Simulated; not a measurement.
# Scatterers in a Rh chain started as a zigzag

Wanted: T(E), conductance and thermopower of the chain with each of a few defects.

Program: an electronic-structure code. Level of theory: DFT RPBE, plane waves, PAW; relaxation of a chain's period, in the first sound run; inputs show where later runs differ. Results are calculated unless marked as measured.

## (1) The structure

The cell holds 2 atoms: 2 Rh. Its edges and angles: a = 9.000 Å, b = 7.500 Å, c = 4.764 Å, α = 90.0°, β = 90.0°, γ = 90.0°. Vacuum lies along a and b. The structure's axis is c.

## (2) The relaxed wire

Band widths follow the bond lengths, so the chain is relaxed first. The atoms and the third cell vector are free; the box across stays fixed as vacuum. Moments are seeded so that a magnetic state can form if it lies lower. A Fermi-Dirac smearing is set since the result may be a metal. The pressure printed is a third of the stress's trace over the whole box, vacuum included; only the stress along the axis is relaxed.

File input.yaml:

```yaml
crystal:
  lattice:
    - [9.0, 0.0, 0.0]
    - [0.0, 7.5, 0.0]
    - [0.0, 0.0, 4.7643852111]
  atoms:
    - { symbol: Rh, position: [0.429631429, 0.5, 0.0], spin: 1.0 }
    - { symbol: Rh, position: [0.570368571, 0.5, 0.5], spin: 1.0 }
magnetization:
  spin_polarized: true
kpoints:
  mp_grid: { grid: [1, 1, 17] }
scf:
  occupations: { method: fermi_dirac, width: 0.05 }
hamiltonian:
  xc: rpbe
relax:
  cell: { fix: [a, b, alpha, beta, gamma] }
  max_steps: 60
```

Run with:

```
> dft run input.yaml --threads 4 --pin off --max-ram 8192MiB --backend cpu --events-out ev --progress --plain --runs-dir out
```

Numbers of over 12 decimals in the logs are rounded to 6 here.

The log of the run:

```text
Engine: dft, aarch64-unknown-linux-gnu
Pseudopotentials: kind: paw
Pseudopotential: Rh, paw, valence charge 17, recommended cutoff 420 eV (normal), Rh.paw
Functional definition: RPBE
  parameter kappa = 0.804
  parameter beta = 0.066725
  exchange = rpbe_x(kappa = kappa, mu = beta*pi^2/3)
  correlation = pbe_c(beta = beta)
Crystal: 2 atoms, lattice volume = 321.596 Å³
Basis set: ecut = 420 eV, 6265 PW (Γ), exchange–correlation on 128×108×64 points (8 copies of the dense FFT grid, shifted against one another)
Bands: 22, of which v1, the nominal top of the filled ones, is band 17 counted from 1 (16 counted from 0)
Symmetry: 8 space group operations
Space group: Pmma (ITA 51), of the structure as read, at distance tolerance 6.9e-5 Å
Magnetic group: BNS 51.289 (UNI 387), of the structure as read, at distance tolerance 6.9e-5 Å
k-points: 9 of 17
Non-local potential: Rh, projectors of the file, l = 0: 3, l = 1: 2, l = 2: 2, l = 3: 1
PAW form: soft (Blöchl's): semilocal exchange-correlation on the pseudo side does not see the compensation charge
PAW frozen core: Rh, regenerated for the run's functional, and the local potential with it (the file was generated under x = pbe(κ = 0.804, μ = 0.219515), c = pbe(β = 0.066725))
PAW one-centre angular grid: Rh, 590 points (default); XC on 64 Gauss nodes
Initial density: superposition of atomic densities (neutral atoms: chi_scale 0, normalization atom)
Starting moments: Σ|m| = 2 μB on 2 of 2 sites
Initial wavefunctions: pseudopotential atomic-orbital guess
Functional: x = rpbe, c = pbe(β = 0.066725)
iter 1 solved again at ethr=2.39e-3 eV; its pass at ethr=3.10e-3 eV (dr2=8.11e-1 eV) is discarded
SCF iter   1: F=—  HF=-12814.293211 eV  |F-HF|=—  |Δ(HF+E_count)|=         —  Δρ=1.31e-2 (↑1.03e-2 ↓1.31e-2)  dr2=8.24e-1  dr2_m=2.25e-1  M=2.707 μB ∫|m|=2.707 μB  β_m=0.30  ethr=2.39e-3  ⟨swp⟩=1.0  Hψ=2412  notcnv=0
Mixer restart at iter 1: flushing history
preconditioner: auto → LDOS  [metal: Δε(μ)=0.044 eV  Ē_g=3.283 eV  σ=0.050 eV  W_gap=0.21  n_scr=38 (ndim 8)  ℏωp=8.8 eV  f_vac=0.699  D(μ)=9.16/eV (n_scr^D=72)]
spin=Collinear: LDOS preconditioning applied to the charge; magnetization (m = ρ↑ − ρ↓) channel mixes plain (no charge-response kernel on spin).
SCF iter   2: F=—  HF=-12814.230126 eV  |F-HF|=—  |Δ(HF+E_count)|=   6.31e-2  Δρ=1.02e-2 (↑7.80e-3 ↓1.02e-2)  dr2=3.21e-1  dr2_m=1.64e-1  M=2.901 μB ∫|m|=2.901 μB  β_m=0.61  ethr=2.39e-3  ⟨swp⟩=2.0  Hψ=456  notcnv=0
SCF iter   3: F=—  HF=-12814.423061 eV  |F-HF|=—  |Δ(HF+E_count)|=   1.93e-1  Δρ=4.04e-3 (↑3.71e-3 ↓4.04e-3)  dr2=1.71e-2  dr2_m=3.79e-2  M=3.310 μB ∫|m|=3.316 μB  β_m=0.76  ethr=9.43e-4  ⟨swp⟩=2.3  Hψ=629  notcnv=0
SCF iter   4: F=—  HF=-12814.513871 eV  |F-HF|=—  |Δ(HF+E_count)|=         —  Δρ=3.32e-3 (↑3.32e-3 ↓2.75e-3)  dr2=4.98e-3  dr2_m=2.36e-2  M=3.537 μB ∫|m|=3.554 μB  β_m=0.76  ethr=5.04e-5  ⟨swp⟩=2.8  Hψ=846  notcnv=0
Mixer restart at iter 4: flushing history
SCF iter   5: F=—  HF=-12814.517461 eV  |F-HF|=—  |Δ(HF+E_count)|=   3.59e-3  Δρ=1.42e-3 (↑9.51e-4 ↓1.42e-3)  dr2=1.47e-3  dr2_m=3.67e-3  M=3.548 μB ∫|m|=3.572 μB  β_m=0.88  ethr=1.47e-5  ⟨swp⟩=2.3  Hψ=717  notcnv=0
SCF iter   6: F=—  HF=-12814.519780 eV  |F-HF|=—  |Δ(HF+E_count)|=   2.32e-3  Δρ=4.78e-4 (↑4.78e-4 ↓3.31e-4)  dr2=1.06e-3  dr2_m=1.37e-4  M=3.553 μB ∫|m|=3.585 μB  β_m=0.77  ethr=4.33e-6  ⟨swp⟩=2.1  Hψ=799  notcnv=0
SCF iter   7: F=—  HF=-12814.519548 eV  |F-HF|=—  |Δ(HF+E_count)|=   2.32e-4  Δρ=2.46e-4 (↑6.16e-5 ↓2.46e-4)  dr2=7.55e-5  dr2_m=6.33e-5  M=3.555 μB ∫|m|=3.589 μB  β_m=0.89  ethr=3.13e-6  ⟨swp⟩=2.9  Hψ=776  notcnv=0
SCF iter   8: F=—  HF=-12814.519647 eV  |F-HF|=—  |Δ(HF+E_count)|=   9.90e-5  Δρ=6.46e-5 (↑3.43e-5 ↓6.46e-5)  dr2=1.06e-5  dr2_m=2.77e-6  M=3.555 μB ∫|m|=3.591 μB  β_m=0.82  ethr=2.22e-7  ⟨swp⟩=2.0  Hψ=717  notcnv=0
SCF iter   9: F=—  HF=-12814.519648 eV  |F-HF|=—  |Δ(HF+E_count)|=   9.82e-7  Δρ=1.97e-5 (↑1.09e-5 ↓1.97e-5)  dr2=6.58e-7  dr2_m=4.88e-7  M=3.555 μB ∫|m|=3.592 μB  β_m=0.91  ethr=3.11e-8  ⟨swp⟩=2.2  Hψ=708  notcnv=0
SCF iter  10: F=—  HF=-12814.519649 eV  |F-HF|=—  |Δ(HF+E_count)|=   1.16e-6  Δρ=6.35e-6 (↑4.44e-6 ↓6.35e-6)  dr2=2.27e-7  dr2_m=2.66e-8  M=3.555 μB ∫|m|=3.592 μB  β_m=0.80  ethr=1.94e-9  ⟨swp⟩=2.4  Hψ=786  notcnv=0
SCF iter  11: F=-12814.519649 eV  HF=-12814.519649 eV  |F-HF|=3.84e-9  |Δ(HF+E_count)|=   8.38e-8  Δρ=2.62e-6 (↑1.16e-6 ↓2.62e-6)  dr2=1.09e-8  dr2_m=6.98e-9  M=3.555 μB ∫|m|=3.592 μB  ethr=2.94e-10  ⟨swp⟩=2.4  Hψ=1438  notcnv=0
SCF 1 converged in 11 iterations: F = -12814.519649 eV  dr2 = 1.09e-8
  greatest PAW one-centre occupation: 1.000 electrons in one spin orbital (limit 2), on the Rh atom at site 1 (counted from 0), in its partial waves of l = 0
relax step   1: F+E_penalty+E_count = -12814.51964878 eV  Δ(F+E_penalty+E_count) = +0.000e0 eV  max|allowed force component| = 1.431e0 eV/Å  Δτ_max = 0.0000 Å  P = -1.790 GPa  Ω = 321.596 Å³  fix = [a, b, alpha, beta, gamma]  reactions: a -0.954, b -0.138 GPa  (11 SCF iters, dr2 threshold 1.00e-7 eV, accepted)
Crystal: 2 atoms, lattice volume = 310.117 Å³
Basis set: ecut = 420 eV, 6069 PW (Γ), exchange–correlation on 128×108×64 points (8 copies of the dense FFT grid, shifted against one another)
Initial density: handed on by an earlier stage of this run
Starting moments: Σ|m| = 2 μB on 2 of 2 sites; this step starts from the density that it was given
Initial wavefunctions: those handed on with the density
iter 1 solved again at ethr=6.97e-4 eV; its pass at ethr=3.10e-3 eV (dr2=2.37e-1 eV) is discarded
SCF iter   1: F=—  HF=-12814.959316 eV  |F-HF|=—  |Δ(HF+E_count)|=         —  Δρ=1.37e-2 (↑7.70e-3 ↓1.37e-2)  dr2=2.38e-1  dr2_m=1.83e-1  M=3.142 μB ∫|m|=3.153 μB  β_m=0.30  ethr=6.97e-4  ⟨swp⟩=1.0  Hψ=2395  notcnv=0
preconditioner: auto → LDOS  [metal: Δε(μ)=0.021 eV  Ē_g=3.773 eV  σ=0.050 eV  W_gap=0.10  n_scr=38 (ndim 8)  ℏωp=8.9 eV  f_vac=0.729  D(μ)=6.22/eV (n_scr^D=38)]
spin=Collinear: LDOS preconditioning applied to the charge; magnetization (m = ρ↑ − ρ↓) channel mixes plain (no charge-response kernel on spin).
SCF iter   2: F=—  HF=-12814.935645 eV  |F-HF|=—  |Δ(HF+E_count)|=   2.37e-2  Δρ=8.91e-3 (↑4.55e-3 ↓8.91e-3)  dr2=7.16e-2  dr2_m=8.81e-2  M=3.209 μB ∫|m|=3.219 μB  β_m=0.52  ethr=6.97e-4  ⟨swp⟩=2.6  Hψ=618  notcnv=0
SCF iter   3: F=—  HF=-12814.960403 eV  |F-HF|=—  |Δ(HF+E_count)|=   2.48e-2  Δρ=1.93e-3 (↑1.29e-3 ↓1.93e-3)  dr2=2.74e-3  dr2_m=6.18e-3  M=3.333 μB ∫|m|=3.340 μB  β_m=0.68  ethr=2.11e-4  ⟨swp⟩=2.1  Hψ=775  notcnv=0
[...]
relax step  11: F+E_penalty+E_count = -12816.23119337 eV  Δ(F+E_penalty+E_count) = -2.816e-1 eV  max|allowed force component| = 1.991e-1 eV/Å  Δτ_max = 0.0859 Å  P = -1.010 GPa  Ω = 182.879 Å³  energy of the carried Pulay correction = +9.497e-3 eV  fix = [a, b, alpha, beta, gamma]  reactions: a -0.533, b -0.177 GPa  (9 SCF iters, dr2 threshold 2.00e-7 eV, accepted)
relax step  12: F+E_penalty+E_count = -12816.20644003 eV  Δ(F+E_penalty+E_count) = +2.475e-2 eV  max|allowed force component| = 1.025e0 eV/Å  Δτ_max = 0.0007 Å  P = +1.812 GPa  Ω = 167.493 Å³  energy of the carried Pulay correction = +1.088e-2 eV  fix = [a, b, alpha, beta, gamma]  (10 SCF iters, dr2 threshold 2.00e-7 eV, rejected (line search))
relax step  13: F+E_penalty+E_count = -12816.29523191 eV  Δ(F+E_penalty+E_count) = -6.404e-2 eV  max|allowed force component| = 2.212e-1 eV/Å  Δτ_max = 0.0301 Å  P = -0.487 GPa  Ω = 175.427 Å³  energy of the carried Pulay correction = +1.016e-2 eV  fix = [a, b, alpha, beta, gamma]  reactions: a -0.595, b -0.176 GPa  (13 SCF iters, accepted)
relax step  14: F+E_penalty+E_count = -12816.29968532 eV  Δ(F+E_penalty+E_count) = -4.453e-3 eV  max|allowed force component| = 6.441e-2 eV/Å  Δτ_max = 0.0101 Å  P = -0.037 GPa  Ω = 174.011 Å³  energy of the carried Pulay correction = +1.028e-2 eV  fix = [a, b, alpha, beta, gamma]  reactions: a -0.029, b -0.176 GPa  (6 SCF iters, dr2 threshold 2.00e-7 eV, accepted)
relax step  15: F+E_penalty+E_count = -12816.29989156 eV  Δ(F+E_penalty+E_count) = -2.062e-4 eV  max|allowed force component| = 2.478e-3 eV/Å  Δτ_max = 0.0032 Å  P = -0.110 GPa  Ω = 174.053 Å³  energy of the carried Pulay correction = +1.028e-2 eV  fix = [a, b, alpha, beta, gamma]  reactions: a -0.160, b -0.176 GPa  (5 SCF iters, dr2 threshold 2.00e-7 eV, accepted)
Basis set: ecut = 420 eV, 3407 PW (Γ), exchange–correlation on 128×108×36 points (8 copies of the dense FFT grid, shifted against one another)
Initial wavefunctions: pseudopotential atomic-orbital guess (no wavefunctions were taken with the density)
iter 1 solved again at ethr=5.73e-7 eV; its pass at ethr=3.10e-3 eV (dr2=1.95e-4 eV) is discarded
SCF iter   1: F=—  HF=-12816.295026 eV  |F-HF|=—  |Δ(HF+E_count)|=         —  Δρ=2.04e-4 (↑2.04e-4 ↓2.00e-4)  dr2=6.86e-5  dr2_m=2.22e-6  M=2.920 μB ∫|m|=2.948 μB  β_m=0.65  ethr=5.73e-7  ⟨swp⟩=3.1  Hψ=2786  notcnv=0
preconditioner: auto → LDOS  [metal: Δε(μ)=0.028 eV  Ē_g=4.639 eV  σ=0.050 eV  W_gap=0.14  n_scr=10 (ndim 8)  ℏωp=11.9 eV  f_vac=0.662  D(μ)=4.41/eV (n_scr^D=22)]
spin=Collinear: LDOS preconditioning applied to the charge; magnetization (m = ρ↑ − ρ↓) channel mixes plain (no charge-response kernel on spin).
SCF iter   2: F=—  HF=-12816.295056 eV  |F-HF|=—  |Δ(HF+E_count)|=   2.97e-5  Δρ=6.59e-5 (↑6.59e-5 ↓5.68e-5)  dr2=4.23e-6  dr2_m=9.90e-7  M=2.921 μB ∫|m|=2.949 μB  β_m=0.50  ethr=2.02e-7  ⟨swp⟩=2.6  Hψ=767  notcnv=0
SCF iter   3: F=—  HF=-12816.295063 eV  |F-HF|=—  |Δ(HF+E_count)|=   6.84e-6  Δρ=3.55e-5 (↑3.55e-5 ↓2.89e-5)  dr2=1.14e-6  dr2_m=4.55e-7  M=2.921 μB ∫|m|=2.949 μB  β_m=0.66  ethr=1.25e-8  ⟨swp⟩=2.0  Hψ=556  notcnv=0
SCF iter   4: F=—  HF=-12816.295066 eV  |F-HF|=—  |Δ(HF+E_count)|=   3.16e-6  Δρ=1.02e-5 (↑6.13e-6 ↓1.02e-5)  dr2=6.42e-8  dr2_m=8.64e-8  M=2.921 μB ∫|m|=2.950 μB  β_m=0.80  ethr=3.35e-9  ⟨swp⟩=2.1  Hψ=615  notcnv=0
SCF iter   5: F=—  HF=-12816.295066 eV  |F-HF|=—  |Δ(HF+E_count)|=   1.91e-7  Δρ=2.12e-6 (↑1.99e-6 ↓2.12e-6)  dr2=2.05e-8  dr2_m=2.92e-9  M=2.921 μB ∫|m|=2.950 μB  β_m=0.72  ethr=1.89e-10  ⟨swp⟩=2.1  Hψ=685  notcnv=0
SCF iter   6: F=—  HF=-12816.295066 eV  |F-HF|=—  |Δ(HF+E_count)|=   1.36e-9  Δρ=7.18e-7 (↑7.18e-7 ↓7.02e-7)  dr2=1.78e-9  dr2_m=5.34e-10  M=2.921 μB ∫|m|=2.950 μB  β_m=0.73  ethr=6.03e-11  ⟨swp⟩=2.1  Hψ=582  notcnv=0
SCF iter   7: F=—  HF=-12816.295066 eV  |F-HF|=—  |Δ(HF+E_count)|=   1.66e-7  Δρ=2.51e-7 (↑2.28e-7 ↓2.51e-7)  dr2=6.81e-11  dr2_m=6.55e-11  M=2.921 μB ∫|m|=2.950 μB  β_m=0.87  ethr=5.22e-12  ⟨swp⟩=2.1  Hψ=594  notcnv=0
SCF iter   8: F=—  HF=-12816.295066 eV  |F-HF|=—  |Δ(HF+E_count)|=  3.17e-10  Δρ=5.89e-8 (↑4.67e-8 ↓5.89e-8)  dr2=1.86e-12  dr2_m=3.54e-12  M=2.921 μB ∫|m|=2.950 μB  β_m=0.93  ethr=1.00e-12  ⟨swp⟩=2.0  Hψ=562  notcnv=0
SCF iter   9: F=-12816.295066 eV  HF=-12816.295066 eV  |F-HF|=3.27e-11  |Δ(HF+E_count)|=  7.28e-12  Δρ=2.41e-8 (↑1.43e-8 ↓2.41e-8)  dr2=4.79e-13  dr2_m=3.92e-13  M=2.921 μB ∫|m|=2.950 μB  ethr=1.00e-12  ⟨swp⟩=4.4  Hψ=1753  notcnv=0
SCF 16 converged in 9 iterations: F = -12816.295066 eV  dr2 = 4.79e-13
relax step  16: F+E_penalty+E_count = -12816.29506616 eV  Δ(F+E_penalty+E_count) = +4.825e-3 eV  max|allowed force component| = 2.196e-4 eV/Å  Δτ_max = 0.0000 Å  P = -0.109 GPa  Ω = 174.053 Å³  fix = [a, b, alpha, beta, gamma]  reactions: a -0.154, b -0.181 GPa  stress off target by 8.50e-3 GPa on what of the cell is left free  SCF on the basis re-selected at this cell (its energy is not comparable with the rows above)  (9 SCF iters)
basis re-selected at this cell: Δ(F+E_penalty+E_count) = +4.825e-3 eV, ΔP = +0.001 GPa vs the last step (what re-selecting the basis moved, of the pressure what is left beyond the Pulay correction that the steps carried, after the strain that the cell walked since its last selection, with what the two solves' SCF thresholds leave and, on support functions, any second-order correction that the steps lacked; it is no measure of the basis error at this ecutwfc). The dense FFT grid was sized anew with the basis: this SCF ran on 64×54×18 points, the steps before it on 64×54×32, so part of this shift can come from that change (see relax.cell in the input reference). [rest of the remark cut]
SCF converged after 9 iterations
Magnetization: 2.9209 μB (18.4605 up, 15.5395 down)
Absolute magnetization: 2.9497 μB (∫|ρ↑−ρ↓|, with the PAW one-centre terms)
Spin contamination: 0.0093 ħ² per cell (⟨S²⟩ above its minimum at these occupations)
Per-site moments (μB) at R_I (Å): [(1.234255, 1.034230), (1.234255, 1.034230)]
Free energy (F): -12816.295066 eV
Harris-Foulkes:  -12816.295066 eV  (|F-HF|=3.27e-11)
Internal energy: -12816.257852 eV  (E = F + TS)
E sigma→0 (E₀):  -12816.276459 eV
Entropy (-TS):   -0.037214 eV (-18.607 meV/atom)
Fermi energy:    -0.208524 eV
--- Per-component energies (eV) ---
  E_band       = -903.364041
  E_kinetic    = 1144.037003
  E_local      = -11546.807005  (includes V_loc(G=0)·N_el)
  E_nonlocal   = 718.219609
  E_hartree    = 4938.687722
  E_xc         = -438.531153
  E_vxc        = -548.355740  (∫ρ·V_xc dr)
  E_paw        = -7192.979137  (= ΣΔE_a)
  E_vpaw       = -547.835272  (= ΣTr[D̂ρ^β])
  E_aug_tail   = 0.001859  (compensation charges beyond the density's cutoff)
  E_ewald      = -438.678528
  E_core_change = -0.208222  (= ΣΔE_core)
  E_smearing   = -0.037214  (= −TS)
  E_closure    = 0.000000  (closes the sum)
  Σ components = -12816.295066   (vs F -12816.295066, Δ=0.00e0)
--- Forces (eV/Å), atoms counted from 1 ---
  atom   1  Rh    -0.00021963    -0.00000000    -0.00000000
  atom   2  Rh     0.00021963     0.00000000     0.00000000
  max |Σ_I F_I| component: 2.71e-20 eV/Å
--- Stress (GPa, compression-positive) ---
       -0.154121      -0.000000       0.000000
       -0.000000      -0.181453      -0.000000
        0.000000      -0.000000       0.008498
  P = ⅓ Tr σ = -0.1090 GPa (-1.090 kbar)
--- Relaxed structure (15 steps of the walk, 14 accepted, 1 SCFs on fresh bases) ---
  F+E_penalty+E_count = -12816.29506616 eV   max|allowed force component| = 2.196e-4 eV/Å   (the final SCF, on the basis selected at the relaxed cell)
  cell:  # Å, volume = 174.0527 Å³
    - [9.0, 0, 0]
    - [0, 7.5, 0]
    - [0, 0, 2.578559]
  atoms:
    - { symbol: Rh, position: [0.380537, 0.5, 5.1481053082732195e-18] }
    - { symbol: Rh, position: [0.619463, 0.5, 0.500000] }
```

It took 29 s on 4 threads of Arm Neoverse V2, shared host; peak memory 0.6 GiB; 1.8 min of CPU time.

Relaxation path:

```
step  energy less that of the first step (eV)  largest force component (eV/Å)  pressure (GPa)  volume (Å³)
   1                                   0.0000                          1.4315           -1.79       321.60
   2                                  -0.4480                          0.6620           -0.86       310.12
   3                                  -0.7723                          0.5726           -0.73       294.76
   4                                  -0.9960                          0.3999           -0.79       279.32
   5                                  -1.0751                          0.0858           -0.32       268.06
   6                                  -1.0959                          0.0420           -0.14       257.91
   7                                  -1.1123                          0.0253           -0.14       246.10
   8                                  -1.1659                          0.2301           -0.04       230.40
   9                                  -1.1987                          0.1710           -0.54       214.63
  10                                  -1.4300                          0.2490           -0.88       198.96
  11                                  -1.7115                          0.1991           -1.01       182.88
  12                                  -1.6868                          1.0245            1.81       167.49
  13                                  -1.7756                          0.2212           -0.49       175.43
  14                                  -1.7800                          0.0644           -0.04       174.01
  15                                  -1.7802                          0.0025           -0.11       174.05
 16*                                  -1.7754                          0.0002           -0.11       174.05
```

Relaxation steps marked * repeat the geometry before them on a plane-wave basis chosen anew for their cell, so energy and pressure can jump there. Relaxation step 12 was tried and not accepted.

Forces are held to the 8 operations that the run works with; a distortion that breaks them can't arise in this run.

```
cell as run  before  after   change
      c (Å)   4.764  2.579  -45.9 %
```

The atoms that moved most (Å, along periodic axes as changes of fractional coordinates times the final cell, across vacuum about the mean position):

```
atom      dx     dy     dz  length
 Rh1  -0.442  0.000  0.000   0.442
 Rh2   0.442  0.000  0.000   0.442
```

Final coordinates:

```xyz
2
Lattice="9.0000 0.0000 0.0000 0.0000 7.5000 0.0000 0.0000 0.0000 2.5786" Properties=species:S:1:pos:R:3
Rh    3.4248    3.7500    0.0000
Rh    5.5752    3.7500    1.2893
```

This step gave:

```
energy at zero smearing    : -12816.2765 eV
total moment               : 2.921 μB
absolute moment            : 2.950 μB
cell length along the wire : 2.579 Å
```

Site moment by atom:

```
atom  site moment (μB)
 Rh1              1.23
 Rh2              1.23
```

The cell's length comes to 2.579 Å with an absolute moment of 2.95 μB a cell. That is -46 % against the start, more than a small adjustment.

[end of part 1 of 4]

[Logs are printed without paths, hosts, clocks, repeated set-up lines and the standing remarks that a program may print on its own settings, such as how far it seeks lower states.]

[Hosts, paths, dates, database ids (printed as entryN), source tags and the programs' standing remarks are cut or masked in the printed files.]
